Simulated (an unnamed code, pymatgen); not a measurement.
## Indexing a powder pattern

Radiation: Cu Kα1 X-rays, λ = 1.54056 Å. One phase. It contains Al and C.

Simulated with pymatgen: kinematic powder X-ray diffraction, neutral independent atoms without anomalous dispersion, Lorentz-polarisation factor of an unpolarised beam without monochromator; isotropic B of 1.46 Å² (Al) and 2.11 Å² (C). Listed are lines of intensity 0.1 or more between 0° and 150°.

2θ in degrees (relative intensity): 33.303 (100), 38.644 (16), 55.800 (40), 66.555 (27), 69.932 (3.8), 82.867 (4.5), 92.295 (8.6), 95.439 (4.1), 108.285 (8.8), 118.552 (7.1), 138.734 (4.3)

Q: What are the crystal system, the lattice parameters and the possible space groups?

Take 1/d² = (2 sin θ/λ)² for each line. The values are whole multiples N of one number, 0.046129 Å⁻², so the metric is cubic with N = h² + k² + l².

```
 2θ (°)  1/d² (Å⁻²)   N       hkl  a = d√N (Å)
 33.303     0.13839   3       111       4.6560
 38.644     0.18452   4       200       4.6560
 55.800     0.36903   8       220       4.6560
 66.555     0.50742  11       311       4.6560
 69.932     0.55354  12       222       4.6560
 82.867     0.73806  16       400       4.6560
 92.295     0.87645  19       331       4.6560
 95.439     0.92258  20       420       4.6560
108.285     1.10709  24       422       4.6560
118.552     1.24547  27  511, 333       4.6560
138.734     1.47612  32       440       4.6560
```

Cell: a = 4.6560 Å; volume 100.9 Å³.

All indices obey h, k, l all odd or all even, so the lattice is face-centred (F). The space group sets no further condition on zones or rows. Absences alone leave F23, Fm-3, F432, F-43m and Fm-3m; intensities must choose among them.

The lines alone don't give the cell's content. In the model, 4 formula units of AlC fill the cell, 12.6 Å³ a site, density 2.57 g/cm³.

The structure behind the pattern is AlC in F-43m (no. 216):

| site | atom | x | y | z |
| --- | --- | --- | --- | --- |
| 4a | Al | 0 | 0 | 0 |
| 4c | C | 1/4 | 1/4 | 1/4 |

The structure is made up (other elements in a known structure type) and was relaxed with DFT (PBE) in that symmetry; it need not be stable.

What the underlying runs cost (AlC), all on 4 threads of Arm Neoverse V1, shared host:

| program | run | level | atoms | k-mesh | cutoff | wall time |
| --- | --- | --- | --- | --- | --- | --- |
| pymatgen | X-ray powder pattern | – | – | – | – | 1.5 s |
| unnamed code | cell relaxation | PBE | 2 | 10×10×10 | 420 eV | 2.5 s |

[Logs are printed without paths, hosts, clocks, repeated set-up lines and the standing remarks that a program may print on its own settings, such as how far it seeks lower states.]

[A formula made up here can match a known compound.]
